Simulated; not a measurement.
# I(V) of Rh(111) + 3 layers Pt(111) / 4.0 Å vacuum / Rh(111), part 2 of 2

Aim: the current through Rh(111) + 3 layers Pt(111) / 4.0 Å vacuum / Rh(111) against voltage, with the density solved under bias.

unnamed code; plane-wave DFT, PBE, PAW files; density and current solved under bias between two reservoirs (Landauer), atoms on ideal sites; PAW set soft_1 (the session's first sound run).

So far. Step 2 (Under bias): The biased cycles converged, and the potential of a lead differs from one period to the next by at most 30 meV, within some hundredths of an eV as wanted.

**4. The same junction, with changed settings**

A repeat with a changed input, to see how far the result depends on it.

This step: plane-wave DFT, PBE, PAW files; density and current solved under bias between two reservoirs (Landauer), atoms on ideal sites; changed: output.current_voltage.bias = [0.2, -1, 1.6], output.current_voltage.de = 0.035; PAW set soft_1.

input.yaml reads:

```yaml
crystal:
  lattice:
    - [2.6891977995, 0.0, 0.0]
    - [-1.3445988998, 2.3289136102, 0.0]
    - [0.0, 0.0, 73.4232154108]
  atoms:
    - { symbol: Rh, position: [0.0, 0.0, 0.0953376934] }
    - { symbol: Rh, position: [0.3333333333, 0.6666666667, 0.1252426873] }
    - { symbol: Rh, position: [0.6666666667, 0.3333333333, 0.1551476812] }
    - { symbol: Rh, position: [0.0, 0.0, 0.1850526751] }
    - { symbol: Rh, position: [0.3333333333, 0.6666666667, 0.214957669] }
    - { symbol: Rh, position: [0.6666666667, 0.3333333333, 0.2448626629] }
    - { symbol: Rh, position: [0.0, 0.0, 0.2747676568] }
    - { symbol: Rh, position: [0.3333333333, 0.6666666667, 0.3046726507] }
    - { symbol: Rh, position: [0.6666666667, 0.3333333333, 0.3345776446] }
    - { symbol: Rh, position: [0.0, 0.0, 0.3644826385] }
    - { symbol: Rh, position: [0.3333333333, 0.6666666667, 0.3943876324] }
    - { symbol: Rh, position: [0.6666666667, 0.3333333333, 0.4242926263] }
    - { symbol: Pt, position: [0.0, 0.0, 0.4556418369] }
    - { symbol: Pt, position: [0.3333333333, 0.6666666667, 0.4884352644] }
    - { symbol: Pt, position: [0.6666666667, 0.3333333333, 0.5212286918] }
    - { symbol: Rh, position: [0.3333333333, 0.6666666667, 0.5757073737] }
    - { symbol: Rh, position: [0.6666666667, 0.3333333333, 0.6056123676] }
    - { symbol: Rh, position: [0.0, 0.0, 0.6355173615] }
    - { symbol: Rh, position: [0.3333333333, 0.6666666667, 0.6654223554] }
    - { symbol: Rh, position: [0.6666666667, 0.3333333333, 0.6953273493] }
    - { symbol: Rh, position: [0.0, 0.0, 0.7252323432] }
    - { symbol: Rh, position: [0.3333333333, 0.6666666667, 0.7551373371] }
    - { symbol: Rh, position: [0.6666666667, 0.3333333333, 0.785042331] }
    - { symbol: Rh, position: [0.0, 0.0, 0.8149473249] }
    - { symbol: Rh, position: [0.3333333333, 0.6666666667, 0.8448523188] }
    - { symbol: Rh, position: [0.6666666667, 0.3333333333, 0.8747573127] }
    - { symbol: Rh, position: [0.0, 0.0, 0.9046623066] }
kpoints:
  mp_grid: { grid: [8, 8, 1] }
hamiltonian:
  xc: pbe
  pseudopotentials: { kind: paw, paw: { folder: soft_1 } }
scf:
  occupations: { method: fermi_dirac, width: 0.1 }
  max_iter: 80
output:
  current_voltage:
    leads: [[5, 6], [20, 21]]
    bias: [0.2, -1, 1.6]
    kmesh: [18, 18]
    de: 0.035
    electrode_ends: [14, 15]
  write_potential: true
  write_density: true
  volumetric_format: npy
```

Launch:

```
$ dft run input.yaml --threads 4 --pin off --max-ram 15360MiB --backend cpu --events-out ev --progress --plain --runs-dir out
```

Numbers of over 12 decimals in the logs are rounded to 6 here.

What it wrote:

```text
[...]
Crystal: 27 atoms, lattice volume = 459.843 Å³
Basis set: ecut = 420 eV, 9119 PW (Γ)
Bands: 278, of which v1, the nominal top of the filled ones, is band 231 counted from 1 (230 counted from 0)
Symmetry: 6 space group operations
[...]
k-points: 10 of 64 (time reversal used)
[...]
SCF iter   1: F=—  HF=-191256.322687 eV  |F-HF|=—  |Δ(HF+E_count)|=         —  Δρ=1.05e-1  dr2=1.64e3  ethr=3.10e-3  ⟨swp⟩=6.0  Hψ=9391  notcnv=0  defer=64
[...]
SCF iter  13: F=-191241.942698 eV  HF=-191241.942698 eV  |F-HF|=2.54e-8  |Δ(HF+E_count)|=   1.63e-9  Δρ=8.38e-7  dr2=2.67e-8  ethr=2.16e-11  ⟨swp⟩=11.9  Hψ=7811  notcnv=0
SCF 1 converged in 13 iterations: F = -191241.942698 eV  dr2 = 2.67e-8
[...]
bias +0 V, iteration  1: dr2 5.42e-2 eV, mean Fermi level 17.4396 eV
bias +0 V, iteration  2: dr2 3.95e-3 eV, mean Fermi level 17.4385 eV
bias +0 V, iteration  3: dr2 7.29e-4 eV, mean Fermi level 17.4381 eV
bias +0 V, iteration  4: dr2 3.28e-5 eV, mean Fermi level 17.4404 eV
bias +0 V, iteration  5: dr2 8.98e-6 eV, mean Fermi level 17.4415 eV
bias +0 V, iteration  6: dr2 9.76e-7 eV, mean Fermi level 17.4416 eV
bias +0 V, iteration  7: dr2 1.21e-7 eV, mean Fermi level 17.4417 eV
bias +0 V, iteration  8: dr2 1.29e-8 eV, mean Fermi level 17.4418 eV
bias +0.2 V, iteration  1: dr2 4.91e2 eV, mean Fermi level 17.4324 eV
bias +0.2 V, iteration  2: dr2 1.07e2 eV, mean Fermi level 17.4341 eV
bias +0.2 V, iteration  3: dr2 1.60e0 eV, mean Fermi level 17.4327 eV
bias +0.2 V, iteration  4: dr2 2.81e-3 eV, mean Fermi level 17.4333 eV
bias +0.2 V, iteration  5: dr2 3.47e-5 eV, mean Fermi level 17.4333 eV
bias +0.2 V, iteration  6: dr2 2.87e-5 eV, mean Fermi level 17.4331 eV
bias +0.2 V, iteration  7: dr2 8.56e-7 eV, mean Fermi level 17.4331 eV
bias +0.2 V, iteration  8: dr2 4.20e-7 eV, mean Fermi level 17.4331 eV
bias +0.2 V, iteration  9: dr2 3.37e-8 eV, mean Fermi level 17.4331 eV
bias -1 V, iteration  1: dr2 4.22e3 eV, mean Fermi level 17.4771 eV
bias -1 V, iteration  2: dr2 4.11e2 eV, mean Fermi level 17.5164 eV
bias -1 V, iteration  3: dr2 2.50e1 eV, mean Fermi level 17.4888 eV
bias -1 V, iteration  4: dr2 3.78e-1 eV, mean Fermi level 17.4901 eV
bias -1 V, iteration  5: dr2 3.03e-2 eV, mean Fermi level 17.4904 eV
bias -1 V, iteration  6: dr2 8.94e-4 eV, mean Fermi level 17.4898 eV
bias -1 V, iteration  7: dr2 1.63e-3 eV, mean Fermi level 17.4891 eV
bias -1 V, iteration  8: dr2 2.53e-5 eV, mean Fermi level 17.4894 eV
bias -1 V, iteration  9: dr2 1.40e-5 eV, mean Fermi level 17.4894 eV
bias -1 V, iteration 10: dr2 1.54e-6 eV, mean Fermi level 17.4894 eV
bias -1 V, iteration 11: dr2 1.03e-7 eV, mean Fermi level 17.4894 eV
bias -1 V, iteration 12: dr2 2.79e-8 eV, mean Fermi level 17.4894 eV
bias +1.6 V, iteration  1: dr2 5.61e0 eV, mean Fermi level 17.3773 eV
bias +1.6 V, iteration  2: dr2 2.92e-1 eV, mean Fermi level 17.3796 eV
bias +1.6 V, iteration  3: dr2 4.10e-1 eV, mean Fermi level 17.3810 eV
bias +1.6 V, iteration  4: dr2 1.65e-2 eV, mean Fermi level 17.3783 eV
bias +1.6 V, iteration  5: dr2 7.68e-3 eV, mean Fermi level 17.3779 eV
bias +1.6 V, iteration  6: dr2 4.90e-4 eV, mean Fermi level 17.3788 eV
bias +1.6 V, iteration  7: dr2 4.26e-4 eV, mean Fermi level 17.3790 eV
bias +1.6 V, iteration  8: dr2 1.80e-5 eV, mean Fermi level 17.3787 eV
bias +1.6 V, iteration  9: dr2 2.91e-5 eV, mean Fermi level 17.3787 eV
bias +1.6 V, iteration 10: dr2 2.58e-6 eV, mean Fermi level 17.3787 eV
bias +1.6 V, iteration 11: dr2 6.75e-7 eV, mean Fermi level 17.3787 eV
bias +1.6 V, iteration 12: dr2 2.14e-7 eV, mean Fermi level 17.3787 eV
bias +1.6 V, iteration 13: dr2 9.09e-8 eV, mean Fermi level 17.3787 eV
transmission: 194 of 1924 steps passed
transmission: 387 of 1924 steps passed
[...]
transmission: 1924 of 1924 steps passed
[...]
SCF converged after 13 iterations
Free energy (F): -191241.942698 eV
[...]
Internal energy: -191240.517336 eV  (E = F + TS)
E sigma→0 (E₀):  -191241.230017 eV
Entropy (-TS):   -1.425362 eV (-52.791 meV/atom)
Fermi energy:    17.438320 eV
[...]
--- Band table (eV; the first three rows and the last of 10) ---
  k-point 0: bands = [... 227 lower, 16.4190, 16.4284, 16.4284, 16.4907, 16.4907, 16.5173, 16.5173, 16.5844, ... 43 higher]
  k-point 1: bands = [... 227 lower, 16.2434, 16.2760, 16.3394, 16.3711, 16.3971, 16.4597, 16.4725, 16.5214, ... 43 higher]
  k-point 2: bands = [... 227 lower, 16.4105, 16.4664, 16.4697, 16.5332, 16.6014, 16.6048, 16.7283, 16.7320, ... 43 higher]
  k-point 9: bands = [... 227 lower, 17.5905, 17.6268, 17.6406, 17.6506, 17.7630, 17.7641, 17.7775, 17.7848, ... 43 higher]
--- Current–voltage curve ---
[...]
electrodes : end at 38.27 and 42.27 Å
  density    : 294 bands, filled at a thermal energy of 1.000e-1 eV; current at 300 K
[...]
-1    -1.6803e-5          -1.6940e-5           -1.6805e-5       2.8922e-8     -0.920          -1.52e-2           24.4   12
[...]
At 0 V the conductance is 1.9165e-5 S, 3.0601e14 S/m².
```

Elapsed: 16 min, on 4 threads of Arm Neoverse V1, shared host; peak memory 3.3 GiB; 58 min of CPU time.

This step gave:

| Property | Result |
| --- | --- |
| conductance at 0 V per cell | 0.2474 G₀ |
| current at 0.2 V | 3.96e-6 A |
| voltage drop at 0.2 V | 0.1846 V |
| current at 1.6 V | 2.72e-5 A |
| voltage drop at 1.6 V | 1.474 V |
| I/V at the lowest positive bias, per cell | 0.2558 G₀ |

Cell area 6.263 Å². Table of current through one cell, I by bias:

```csv
bias (V),"current through one cell, I (μA)"
-1.00,-16.8
0.00,0
0.20,3.96
1.60,27.2
```

Curves for up to five of the biases; the window between the two Fermi levels is ±V/2. Table of transmission per spin, zone mean by energy, zero at the mean Fermi level; read off at these points:

```csv
energy (eV),0 V,0.2 V,-1 V,1.6 V
-1.00,-,-,-,0.189
-0.90,-,-,-,0.174
-0.80,-,-,-,0.226
-0.70,-,-,0.274,0.256
-0.60,-,-,0.248,0.269
-0.56,-,-,0.246,0.308
-0.50,-,-,0.233,0.290
-0.40,-,-,0.219,0.269
-0.30,-,0.286,0.263,0.252
-0.28,0.285,0.283,0.278,0.253
-0.20,0.248,0.273,0.244,0.258
-0.10,0.255,0.264,0.208,0.224
0.00,0.245,0.257,0.216,0.192
0.07,0.249,0.241,0.222,0.197
0.10,0.236,0.232,0.224,0.194
0.18,0.238,0.220,0.198,0.227
0.20,0.226,0.218,0.193,0.216
0.30,-,0.217,0.188,0.164
0.40,-,-,0.186,0.173
0.50,-,-,0.217,0.173
0.60,-,-,0.218,0.201
0.70,-,-,0.219,0.179
0.80,-,-,-,0.194
0.90,-,-,-,0.203
1.00,-,-,-,0.198
```

The open channels of the leads at 0 V, zone mean by energy, zero at the Fermi level:

```csv
energy (eV),channels left,channels right
-0.280,1.70,1.74
-0.245,1.69,1.69
-0.210,1.69,1.69
-0.175,1.63,1.63
-0.140,1.63,1.63
-0.105,1.72,1.69
-0.070,1.65,1.65
-0.035,1.74,1.74
0.000,1.78,1.78
0.035,1.78,1.78
0.070,1.83,1.83
0.105,1.91,1.91
0.140,1.96,1.96
0.175,1.89,1.89
0.210,1.96,1.96
0.245,1.93,1.96
0.280,1.94,1.94
```

Table of Hartree potential energy less that at 0 V, planar mean by z:

```csv
z (Å),0.2 V (eV),-1 V (eV),1.6 V (eV)
0,-0.0088,0.0446,-0.0658
2,0.0285,-0.141,0.231
4,0.0654,-0.324,0.527
6,0.0910,-0.450,0.735
8,0.0909,-0.451,0.735
10,0.0906,-0.448,0.733
12,0.0897,-0.444,0.728
14,0.0893,-0.442,0.723
16,0.0891,-0.442,0.719
18,0.0896,-0.439,0.716
20,0.0875,-0.430,0.699
22,0.0853,-0.419,0.682
24,0.0830,-0.412,0.662
26,0.0815,-0.407,0.649
28,0.0816,-0.402,0.645
30,0.0811,-0.398,0.640
32,0.0805,-0.399,0.632
34,0.0820,-0.413,0.649
36,0.0853,-0.432,0.683
38,0.0817,-0.400,0.625
40,0.0163,-0.0798,0.104
42,-0.101,0.427,-0.787
44,-0.101,0.502,-0.807
46,-0.0988,0.477,-0.788
48,-0.0991,0.487,-0.790
50,-0.0983,0.493,-0.785
52,-0.0984,0.495,-0.787
54,-0.100,0.503,-0.805
56,-0.103,0.517,-0.825
58,-0.106,0.533,-0.845
60,-0.108,0.543,-0.857
62,-0.108,0.546,-0.860
64,-0.109,0.547,-0.862
66,-0.108,0.546,-0.861
68,-0.104,0.526,-0.829
70,-0.0727,0.362,-0.572
72,-0.0354,0.177,-0.277
```

With the changed settings the conductance at 0 V moves by 0.12 % from the earlier run's 3.1e14 S/m².

**5. What came out**

```json
{"conductance at 0 V": "3.1e14 S/m²", "current density at -1 V": "-2.68e14 A/m²", "current density at -0.5 V": "-1.41e14 A/m²", "current density at 0.5 V": "1.65e14 A/m²", "current density at 1 V": "2.99e14 A/m²", "voltage drop at 1 V": "0.922 V"}
```

In words: The junction passes 3.0e14 A/m² at 1 V and has a conductance of 3.1e14 S/m² at 0 V. With 0.25 G0 per surface cell the junction lies between tunnelling and contact. 92.2 % of the bias falls between the cuts in the two leads at 1 V, the rest at the reservoirs. From 0.5 to 1 V in size, I/V changes by a factor of 0.91 on the positive branch (near linear) and 0.95 on the negative one (near linear). At ±1 V the current is 1.1 times larger when the lower lead has the higher Fermi level, and the half mesh gives the same sense (1.1). On every other k-point the current differs by up to 2.1 % (at 1 V), a sign, though no proof, that the mesh serves. Spin-orbit coupling is left out, which matters for Pt. Pt(111) is compressed by 3.0 % in plane to fit Rh(111), at its own atomic volume.

[Logs are printed without paths, hosts, clocks, repeated set-up lines and the standing remarks that a program may print on its own settings, such as how far it seeks lower states.]

[Hosts, paths, dates, database ids (printed as entryN), source tags and the programs' standing remarks are cut or masked in the printed files.]
